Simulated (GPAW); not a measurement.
## STM contrast on 2H-NbSSe monolayer

Aim: Tersoff-Hamann images of 2H-NbSSe monolayer at several biases.

Program: GPAW 26.7.0. Level of theory: GPAW, PAW setups; layer in a repeated cell with vacuum, relaxation of atoms and in-plane cell, in the first sound run; inputs show where later runs differ. Results are calculated unless marked as measured.

**1. Starting point**

The cell holds 3 atoms: 1 Se, 1 Nb and 1 S. Cell: a = 3.405 Å, b = 3.405 Å, c = 17.463 Å, α = 90.0°, β = 90.0°, γ = 120.0°. Vacuum lies along c.

**2. Relaxing the atoms**

The atoms are relaxed first, since the surface dipole, and with it the work function, follows the positions of the outer layers.

File run.py:

```python
import json
import numpy as np
from ase import Atoms
from ase.filters import FrechetCellFilter
from ase.optimize import BFGS
from gpaw import GPAW, PW

slab = Atoms(
    ['Se', 'Nb', 'S'],
    positions=[
        [-0.00000, 1.96588, 7.00000],
        [0.00000, 0.00000, 8.84492],
        [-0.00000, 1.96588, 10.46277]],
    cell=[[3.405, 0.0, 0.0], [-1.7025, 2.94882, 0.0], [0.0, 0.0, 17.4628]],
    pbc=[True, True, True])

slab.calc = GPAW(mode=PW(600), xc='PBE', kpts={'size': (9, 9, 1), 'gamma': True},
                 occupations={'name': 'fermi-dirac', 'width': 0.05}, nbands='160%',
                 convergence={'density': 1e-05}, maxiter=200,
                 symmetry={'tolerance': 1e-3}, txt='slab.txt')
result = {}
# The in-plane cell is free; stress needs a cell that repeats along all three vectors
path = []
opt = BFGS(FrechetCellFilter(slab, mask=[1, 1, 0, 0, 0, 1]), maxstep=0.2)
opt.attach(lambda: path.append((slab.get_potential_energy(), slab.positions.tolist(), slab.get_forces().tolist())))
result['relaxed'] = bool(opt.run(fmax=0.02, steps=45))
result['path'] = path
result['cell'] = slab.cell.tolist()
print('in-plane lattice', slab.cell.cellpar().round(4)[[0, 1, 5]])
energy = slab.get_potential_energy()
fermi = slab.calc.get_fermi_level()
v = slab.calc.get_electrostatic_potential().mean((0, 1)) - fermi
n = slab.calc.get_pseudo_density().mean((0, 1))
L = slab.cell[2, 2]
z = np.arange(len(v)) * L / len(v)
low, high = slab.positions[:, 2].min(), slab.positions[:, 2].max()
below, above = np.interp([low - 4.8, high + 4.8], z, v)
slopes = [np.interp(x, z, np.gradient(v, z)) for x in (low - 4.8, high + 4.8)]
eps = np.array([[slab.calc.get_eigenvalues(k, s) for k in range(len(slab.calc.get_ibz_k_points()))]
                for s in range(slab.calc.get_number_of_spins())]) - fermi
top, bottom = eps[eps < 0].max(), eps[eps > 0].min()
dipole = slab.get_dipole_moment()[2]
print(f'energy {energy:.4f} eV, Fermi level {fermi:.4f} eV, dipole {dipole:.5f} e A')
print(f'potential 4.8 A off the faces, from the Fermi level: lower {below:.4f} eV, upper {above:.4f} eV')
print(f'slope of the potential there: lower {slopes[0]:.5f}, upper {slopes[1]:.5f} eV/A')
print(f'nearest levels on the mesh: {top:.4f} and {bottom:.4f} eV')
print('magnetic moment', round(slab.get_magnetic_moment(), 3))
result.update(energy=energy, fermi=fermi, dipole=dipole, below=below, above=above, slopes=slopes, edges=[top, bottom],
              z=z.tolist(), v=v.tolist(), n=n.tolist(), positions=slab.positions.tolist(),
              forces=slab.get_forces(apply_constraint=False).tolist(), moments=slab.get_magnetic_moments().tolist())
json.dump(result, open('result.json', 'w'))
```

Launch:

```sh
OMP_NUM_THREADS=1 OPENBLAS_NUM_THREADS=1 python run.py
```

The log of the run:

```text
Step          Energy          fmax
BFGS:    0      -20.673221        1.529616
BFGS:    1      -20.738592        1.239967
BFGS:    2      -20.844078        0.393013
BFGS:    3      -20.849175        0.242530
BFGS:    4      -20.851869        0.177706
BFGS:    5      -20.857771        0.088418
BFGS:    6      -20.858165        0.032656
BFGS:    7      -20.858201        0.014109
in-plane lattice [  3.4105   3.4105 120.    ]
energy -20.8481 eV, Fermi level -1.2860 eV, dipole -0.01812 e A
potential 4.8 A off the faces, from the Fermi level: lower 5.7011 eV, upper 5.7878 eV
slope of the potential there: lower -0.01881, upper -0.01864 eV/A
nearest levels on the mesh: -0.0878 and 0.0593 eV
magnetic moment 0.0
```

The job ended after 1.9 min (1 thread of INTEL XEON PLATINUM 8581C at 2.10GHz (Emerald Rapids), shared host; peak memory 0.3 GiB).

Numbers from this step:

| Quantity | Value |
| --- | --- |
| dipole along the normal | -0.01812 e·Å |
| levels nearest the Fermi level on the mesh | -0.08779, 0.05925 eV from the Fermi level |

Electrostatic potential energy of an electron (without an applied field's), less the Fermi level, planar mean against z:

| z (Å) | electrostatic potential energy of an electron (without an applied field's), less the Fermi level, planar mean (eV) |
| --- | --- |
| 0.0 | 5.74 |
| 0.5 | 5.74 |
| 1.0 | 5.73 |
| 1.5 | 5.72 |
| 2.0 | 5.71 |
| 2.5 | 5.70 |
| 3.0 | 5.69 |
| 3.5 | 5.68 |
| 4.0 | 5.67 |
| 4.5 | 5.64 |
| 5.0 | 5.56 |
| 5.5 | 5.25 |
| 6.0 | 3.84 |
| 6.5 | -2.12 |
| 7.0 | -16.9 |
| 7.5 | -9.93 |
| 8.0 | -4.24 |
| 8.5 | -13.7 |
| 9.0 | -17.9 |
| 9.5 | -7.23 |
| 10.0 | -9.57 |
| 10.5 | -13.2 |
| 11.0 | 0.349 |
| 11.5 | 4.70 |
| 12.0 | 5.61 |
| 12.5 | 5.79 |
| 13.0 | 5.82 |
| 13.5 | 5.82 |
| 14.0 | 5.81 |
| 14.5 | 5.80 |
| 15.0 | 5.79 |
| 15.5 | 5.78 |
| 16.0 | 5.77 |
| 16.5 | 5.76 |
| 17.0 | 5.75 |

The pseudo valence density, planar mean by z:

| z (Å) | pseudo valence density, planar mean (e/Å³) |
| --- | --- |
| 3.5 | 5.0e-5 |
| 4.0 | 2.2e-4 |
| 4.5 | 9.8e-4 |
| 5.0 | 0.00446 |
| 5.5 | 0.0206 |
| 6.0 | 0.0901 |
| 6.5 | 0.289 |
| 7.0 | 0.240 |
| 7.5 | 0.425 |
| 8.0 | 0.384 |
| 8.5 | 0.785 |
| 9.0 | 1.07 |
| 9.5 | 0.505 |
| 10.0 | 0.454 |
| 10.5 | 0.359 |
| 11.0 | 0.245 |
| 11.5 | 0.0660 |
| 12.0 | 0.0136 |
| 12.5 | 0.00272 |
| 13.0 | 5.5e-4 |
| 13.5 | 1.1e-4 |

The relaxation lowered the energy of the cell by 0.188 eV (energies extrapolated to zero smearing; the optimiser's log prints free energies). The largest force left on a free atom is 0.014 eV/Å.

**3. Plane waves, PBE**

With the geometry fixed, the planar mean of the potential gives the vacuum level on each side.

This step: GPAW, PAW setups; slab in vacuum (GPAW 26.7.0).

The cell differs from the one that the last finished run ended in (c 17.463 → 17.228 Å).

File run.py:

```python
import json
import numpy as np
from ase import Atoms
from ase.dft.stm import STM
from gpaw import GPAW, PW

slab = Atoms(
    ['Se', 'Nb', 'S'],
    positions=[
        [-0.00000, 1.96903, 7.00000],
        [0.00000, -0.00000, 8.72835],
        [-0.00000, 1.96903, 10.22757]],
    cell=[[3.41046, -0.0, 0.0], [-1.70523, 2.95355, 0.0], [0.0, 0.0, 17.2276]],
    pbc=[True, True, False])

slab.calc = GPAW(mode=PW(400), xc='PBE', kpts={'size': (9, 9, 1), 'gamma': True},
                 occupations={'name': 'fermi-dirac', 'width': 0.05}, nbands='160%',
                 convergence={'density': 1e-05}, maxiter=200,
                 poissonsolver={'dipolelayer': 'xy'},
                 symmetry={'tolerance': 1e-3}, txt='slab.txt')
result = {}
energy = slab.get_potential_energy()
fermi = slab.calc.get_fermi_level()
v = slab.calc.get_electrostatic_potential().mean((0, 1)) - fermi
n = slab.calc.get_pseudo_density().mean((0, 1))
L = slab.cell[2, 2]
z = np.arange(len(v)) * L / len(v)
low, high = slab.positions[:, 2].min(), slab.positions[:, 2].max()
below, above = np.interp([low - 4.8, high + 4.8], z, v)
slopes = [np.interp(x, z, np.gradient(v, z)) for x in (low - 4.8, high + 4.8)]
eps = np.array([[slab.calc.get_eigenvalues(k, s) for k in range(len(slab.calc.get_ibz_k_points()))]
                for s in range(slab.calc.get_number_of_spins())]) - fermi
top, bottom = eps[eps < 0].max(), eps[eps > 0].min()
dipole = slab.get_dipole_moment()[2]
print(f'energy {energy:.4f} eV, Fermi level {fermi:.4f} eV, dipole {dipole:.5f} e A')
print(f'potential 4.8 A off the faces, from the Fermi level: lower {below:.4f} eV, upper {above:.4f} eV')
print(f'slope of the potential there: lower {slopes[0]:.5f}, upper {slopes[1]:.5f} eV/A')
print(f'nearest levels on the mesh: {top:.4f} and {bottom:.4f} eV')
print('magnetic moment', round(slab.get_magnetic_moment(), 3))
result.update(energy=energy, fermi=fermi, dipole=dipole, below=below, above=above, slopes=slopes, edges=[top, bottom],
              z=z.tolist(), v=v.tolist(), n=n.tolist(), positions=slab.positions.tolist(),
              forces=slab.get_forces(apply_constraint=False).tolist(), moments=slab.get_magnetic_moments().tolist())

# Images need the states of the whole zone, up to time reversal
slab.calc = slab.calc.fixed_density(symmetry={'point_group': False}, txt='states.txt', nbands='220%',
                                    convergence={'bands': 'CBM+0.8'})
stm = STM(slab)
result['stm'] = []
for bias in [-0.5, 0.5]:
    height = high + 3.0
    current = stm.get_averaged_current(bias, height)
    x, y, h = stm.scan(bias, current)
    i, f = divmod(height / L * stm.ldos.shape[2], 1)
    I = abs((1 - f) * stm.ldos[:, :, int(i)] + f * stm.ldos[:, :, int(i) + 1])
    print(f'bias {bias} V: mean current at 3.0 A {current:.4e}, corrugation {np.ptp(h):.4f} A')
    result['stm'].append(dict(bias=bias, current=current, h=(h - high).tolist(), I=I.tolist()))
json.dump(result, open('result.json', 'w'))
```

The log of the run:

```text
energy -20.8141 eV, Fermi level -1.2267 eV, dipole -0.01259 e A
potential 4.8 A off the faces, from the Fermi level: lower 5.6333 eV, upper 5.8603 eV
slope of the potential there: lower -0.00013, upper 0.00005 eV/A
nearest levels on the mesh: -0.0880 and 0.0592 eV
magnetic moment 0.0
bias -0.5 V: mean current at 3.0 A 8.5058e-06, corrugation 0.8657 A
bias 0.5 V: mean current at 3.0 A 1.1123e-05, corrugation 0.5632 A
```

Run time: 35 s. Hardware: 1 thread; peak memory 0.29 GiB.

Numbers from this step:

```
dipole along the normal                    : -0.01259 e·Å
levels nearest the Fermi level on the mesh : -0.08801, 0.05924 eV from the Fermi level
upper work function                        : 5.860 eV
lower work function                        : 5.633 eV
corrugation -0.5                           : 0.8657 Å
corrugation 0.5                            : 0.5632 Å
```

Electrostatic potential energy of an electron (without an applied field's), less the Fermi level, planar mean against z:

z (Å), electrostatic potential energy of an electron (without an applied field's), less the Fermi level, planar mean (eV) and a bar from the least value:
```
      0.0        5.7 ##############################
      0.5        5.6 ##############################
      1.0        5.6 ##############################
      1.5        5.6 ##############################
      2.0        5.6 ##############################
      2.5        5.6 ##############################
      3.0        5.6 ##############################
      3.5        5.6 ##############################
      4.0        5.6 ##############################
      4.5        5.6 ##############################
      5.0        5.5 ##############################
      5.5        5.1 #############################
      6.0        3.1 ###########################
      6.5       -5.0 #################
      7.0      -18.4 
      7.5       -7.1 ##############
      8.0       -5.4 ################
      8.5      -16.5 ##
      9.0      -15.6 ####
      9.5       -6.1 ###############
     10.0      -12.4 #######
     10.5       -9.5 ###########
     11.0        2.0 #########################
     11.5        5.1 #############################
     12.0        5.7 ##############################
     12.5        5.8 ##############################
     13.0        5.9 ##############################
     13.5        5.9 ##############################
     14.0        5.9 ##############################
     14.5        5.9 ##############################
     15.0        5.9 ##############################
     15.5        5.9 ##############################
     16.0        5.9 ##############################
     16.5        5.9 ##############################
     17.0        5.8 ##############################
```

Pseudo valence density, planar mean against z:

| z (Å) | pseudo valence density, planar mean (e/Å³) |
| --- | --- |
| 0.00 | 0 |
| 0.65 | 0 |
| 1.08 | 0 |
| 1.72 | 0 |
| 2.37 | 4.1e-6 |
| 3.01 | 1.5e-5 |
| 3.45 | 5.7e-5 |
| 4.09 | 4.1e-4 |
| 4.74 | 0.00279 |
| 5.38 | 0.0200 |
| 5.81 | 0.0724 |
| 6.46 | 0.327 |
| 7.11 | 0.249 |
| 7.54 | 0.424 |
| 8.18 | 0.514 |
| 8.83 | 1.15 |
| 9.48 | 0.466 |
| 9.91 | 0.457 |
| 10.55 | 0.369 |
| 11.20 | 0.112 |
| 11.63 | 0.0298 |
| 12.27 | 0.00368 |
| 12.92 | 4.7e-4 |
| 13.57 | 6.0e-5 |
| 14.00 | 1.5e-5 |
| 14.64 | 2.4e-6 |
| 15.29 | 0 |
| 15.94 | 0 |
| 16.37 | 0 |
| 17.01 | 0 |

Tip height over the top atom over a1 and a2. Sample bias -0.5 V, constant current at the mean current 3.0 Å over the top atom.

Ten even steps from '_' (2.38 Å) to '@' (3.25 Å):
```
__::==++**##%%%%%%%%##**++==::__
::==++####%%%%@@%%%%####++==::..
==++##%%%%@@@@@@@@%%%%##++==----
++**##%%@@@@@@@@@@%%##**++==--==
**##%%@@@@@@@@@@@@%%##**++====++
##%%%%@@@@@@@@@@%%%%##**++++++**
##%%@@@@@@@@@@@@%%####**++++**##
%%%%%%@@@@@@%%%%%%##**++++++**##
##%%%%%%%%%%%%####****++++****##
######%%########****++++++****##
****####********++++++++++++****
++++++++++++++++++++++++++++++++
============++++++****++++++====
::::::----==++**********++==----
____..--==++**########**++==--..
____::==++**####%%####**++==::__
```
Columns: a1 from 0 to 0.938; rows upwards: a2 from 0 to 0.938.

Local density of states summed over the bias window over a1 and a2. Sample bias -0.5 V, constant height 3.0 Å over the top atom.

Ten even steps from '0' (0.19 × 1e-5 arbitrary) to '9' (1.89 × 1e-5 arbitrary):
```
0012345665432100
0123567776532100
1235688886532100
2356899986532111
3468999986432112
4578999875432223
4678998764322223
5678887654322234
4566665443222234
4455544332222233
3333333222222223
2222222222222222
1111112222222211
0000112233322110
0000123344332100
0001234454432100
```
Columns: a1 from 0 to 0.938; rows upwards: a2 from 0 to 0.938.

Tip height over the top atom over a1 and a2. Sample bias 0.5 V, constant current at the mean current 3.0 Å over the top atom.

Values in Å, 16 rows by 16 columns:
```
2.66 2.73 2.83 2.91 2.99 3.05 3.08 3.10 3.10 3.08 3.05 2.99 2.91 2.83 2.73 2.66
2.75 2.83 2.91 3.00 3.06 3.10 3.12 3.13 3.12 3.10 3.06 3.00 2.91 2.83 2.75 2.71
2.84 2.91 3.00 3.06 3.10 3.14 3.16 3.16 3.14 3.10 3.06 3.00 2.91 2.84 2.79 2.79
2.90 2.99 3.06 3.10 3.15 3.18 3.19 3.18 3.15 3.10 3.06 2.99 2.90 2.85 2.83 2.85
2.97 3.05 3.10 3.14 3.18 3.19 3.19 3.18 3.14 3.10 3.05 2.97 2.90 2.87 2.87 2.90
3.02 3.08 3.12 3.16 3.19 3.19 3.19 3.16 3.12 3.08 3.02 2.95 2.90 2.88 2.90 2.95
3.05 3.10 3.13 3.16 3.18 3.18 3.16 3.13 3.10 3.05 2.99 2.93 2.90 2.90 2.93 2.99
3.06 3.10 3.12 3.14 3.15 3.14 3.12 3.10 3.06 3.01 2.96 2.92 2.90 2.92 2.96 3.01
3.05 3.08 3.10 3.10 3.10 3.10 3.08 3.05 3.01 2.97 2.93 2.90 2.90 2.93 2.97 3.01
3.02 3.05 3.06 3.06 3.06 3.05 3.02 2.99 2.96 2.93 2.90 2.89 2.90 2.93 2.96 2.99
2.97 2.99 3.00 3.00 2.99 2.97 2.95 2.93 2.92 2.90 2.89 2.89 2.90 2.92 2.93 2.95
2.90 2.91 2.91 2.91 2.90 2.90 2.90 2.90 2.90 2.90 2.90 2.90 2.90 2.90 2.90 2.90
2.84 2.83 2.83 2.84 2.85 2.87 2.88 2.90 2.92 2.93 2.93 2.92 2.90 2.88 2.87 2.85
2.75 2.73 2.75 2.79 2.83 2.87 2.90 2.93 2.96 2.97 2.96 2.93 2.90 2.87 2.83 2.79
2.66 2.66 2.71 2.79 2.85 2.90 2.95 2.99 3.01 3.01 2.99 2.95 2.90 2.85 2.79 2.71
2.63 2.66 2.75 2.84 2.90 2.97 3.02 3.05 3.06 3.05 3.02 2.97 2.90 2.84 2.75 2.66
```
Columns: a1 from 0 to 0.938; rows upwards: a2 from 0 to 0.938.

Local density of states summed over the bias window over a1 and a2. Sample bias 0.5 V, constant height 3.0 Å over the top atom.

Values in units of 1e-5 arbitrary, 16 rows by 16 columns:
```
0.6 0.6 0.8 0.9 1.1 1.3 1.4 1.4 1.4 1.4 1.3 1.1 0.9 0.8 0.6 0.6
0.7 0.8 0.9 1.1 1.3 1.5 1.6 1.6 1.6 1.5 1.3 1.1 0.9 0.8 0.7 0.6
0.8 0.9 1.1 1.3 1.5 1.7 1.8 1.8 1.7 1.5 1.3 1.1 0.9 0.8 0.7 0.7
0.9 1.1 1.3 1.5 1.7 1.9 1.9 1.9 1.7 1.5 1.3 1.1 0.9 0.8 0.8 0.8
1.0 1.3 1.5 1.7 1.9 2.0 2.0 1.9 1.7 1.5 1.3 1.0 0.9 0.8 0.8 0.9
1.2 1.4 1.6 1.8 1.9 2.0 1.9 1.8 1.6 1.4 1.2 1.0 0.9 0.9 0.9 1.0
1.3 1.4 1.6 1.8 1.9 1.9 1.8 1.6 1.4 1.3 1.1 1.0 0.9 0.9 1.0 1.1
1.3 1.4 1.6 1.7 1.7 1.7 1.6 1.4 1.3 1.1 1.0 0.9 0.9 0.9 1.0 1.1
1.3 1.4 1.5 1.5 1.5 1.5 1.4 1.3 1.1 1.0 1.0 0.9 0.9 1.0 1.0 1.1
1.2 1.3 1.3 1.3 1.3 1.3 1.2 1.1 1.0 1.0 0.9 0.9 0.9 1.0 1.0 1.1
1.0 1.1 1.1 1.1 1.1 1.0 1.0 1.0 0.9 0.9 0.9 0.9 0.9 0.9 1.0 1.0
0.9 0.9 0.9 0.9 0.9 0.9 0.9 0.9 0.9 0.9 0.9 0.9 0.9 0.9 0.9 0.9
0.8 0.8 0.8 0.8 0.8 0.8 0.9 0.9 0.9 1.0 1.0 0.9 0.9 0.9 0.8 0.8
0.7 0.6 0.7 0.7 0.8 0.8 0.9 1.0 1.0 1.0 1.0 1.0 0.9 0.8 0.8 0.7
0.6 0.6 0.6 0.7 0.8 0.9 1.0 1.1 1.1 1.1 1.1 1.0 0.9 0.8 0.7 0.6
0.6 0.6 0.7 0.8 0.9 1.0 1.2 1.3 1.3 1.3 1.2 1.0 0.9 0.8 0.7 0.6
```
Columns: a1 from 0 to 0.938; rows upwards: a2 from 0 to 0.938.

The potential is flat to 1.3e-4 eV/Å where it is read, so the vacuum is wide enough.

**4. A changed run**

One more run, with changed settings.

run.py: that of step 3 with these lines changed.

```diff
@@ -3,3 +3,2 @@
 from ase import Atoms
-from ase.dft.stm import STM
 from gpaw import GPAW, PW
@@ -15,5 +14,5 @@
 
-slab.calc = GPAW(mode=PW(400), xc='PBE', kpts={'size': (9, 9, 1), 'gamma': True},
+slab.calc = GPAW(mode=PW(400), xc='PBE', kpts={'size': (1, 1, 1), 'gamma': True},
                  occupations={'name': 'fermi-dirac', 'width': 0.05}, nbands='160%',
-                 convergence={'density': 1e-05}, maxiter=200,
+                 convergence={'density': 1e-05}, maxiter=50,
                  poissonsolver={'dipolelayer': 'xy'},
@@ -42,16 +41,2 @@
               forces=slab.get_forces(apply_constraint=False).tolist(), moments=slab.get_magnetic_moments().tolist())
-
-# Images need the states of the whole zone, up to time reversal
-slab.calc = slab.calc.fixed_density(symmetry={'point_group': False}, txt='states.txt', nbands='220%',
-                                    convergence={'bands': 'CBM+0.8'})
-stm = STM(slab)
-result['stm'] = []
-for bias in [-0.5, 0.5]:
-    height = high + 3.0
-    current = stm.get_averaged_current(bias, height)
-    x, y, h = stm.scan(bias, current)
-    i, f = divmod(height / L * stm.ldos.shape[2], 1)
-    I = abs((1 - f) * stm.ldos[:, :, int(i)] + f * stm.ldos[:, :, int(i) + 1])
-    print(f'bias {bias} V: mean current at 3.0 A {current:.4e}, corrugation {np.ptp(h):.4f} A')
-    result['stm'].append(dict(bias=bias, current=current, h=(h - high).tolist(), I=I.tolist()))
 json.dump(result, open('result.json', 'w'))
```

The log of the run:

```text
energy -13.2078 eV, Fermi level -0.3281 eV, dipole -0.00718 e A
potential 4.8 A off the faces, from the Fermi level: lower 5.2157 eV, upper 5.3453 eV
slope of the potential there: lower -0.00068, upper 0.00079 eV/A
nearest levels on the mesh: -0.0000 and 1.9031 eV
magnetic moment 0.0
```

Run time: 4.4 s. Hardware: 1 thread; peak memory 0.15 GiB.

The run finished. A setting was moved off its sound value on purpose, so it serves as a test and not as the result.

The fault put into the input: one k-point (kpts = [1, 1]).

Side by side:

| quantity | this run | sound run | difference |
| --- | --- | --- | --- |
| dipole along the normal (e·Å) | -0.0071764 | -0.012594 | 0.00542 |
| upper work function (eV) | 5.3453 | 5.8603 | -0.515 |
| lower work function (eV) | 5.2157 | 5.6333 | -0.418 |

The two runs differ clearly in the upper work function: 5.35 eV against 5.86 eV.

**5. Summary of results**

```yaml
work_function_upper_and_lower_face: 5.860 and 5.633 eV
dipole_along_the_normal: -0.0126 e Å
corrugation_at_minus_0p5_v: 0.866 Å
corrugation_at_0p5_v: 0.563 Å
```

In words: The corrugation at constant current is largest at -0.5 V, where the tip height varies by 0.87 Å over the cell. Negative sample bias images filled states, positive bias empty ones. The two faces differ by 0.23 eV, the step that the slab's dipole makes (e p/(ε0 A) gives 0.23 eV), so the dipole layer is needed. The images are of Tersoff-Hamann type: an s-wave tip, no tip-sample forces, heights closer than in a microscope. The relaxation of atoms and cell ran in a fully periodic cell without the dipole layer, so the atoms of this polar layer felt a small spurious field. The cell holds an odd number of electrons, so without spin polarisation it must come out metallic and without a moment, whatever its true state. The layer's cell and atoms come from the relaxation; spin-orbit coupling and temperature are left out.

[Logs are printed without paths, hosts, clocks, repeated set-up lines and the standing remarks that a program may print on its own settings, such as how far it seeks lower states.]

[Hosts, paths, dates, database ids (printed as entryN), source tags and the programs' standing remarks are cut or masked in the printed files.]
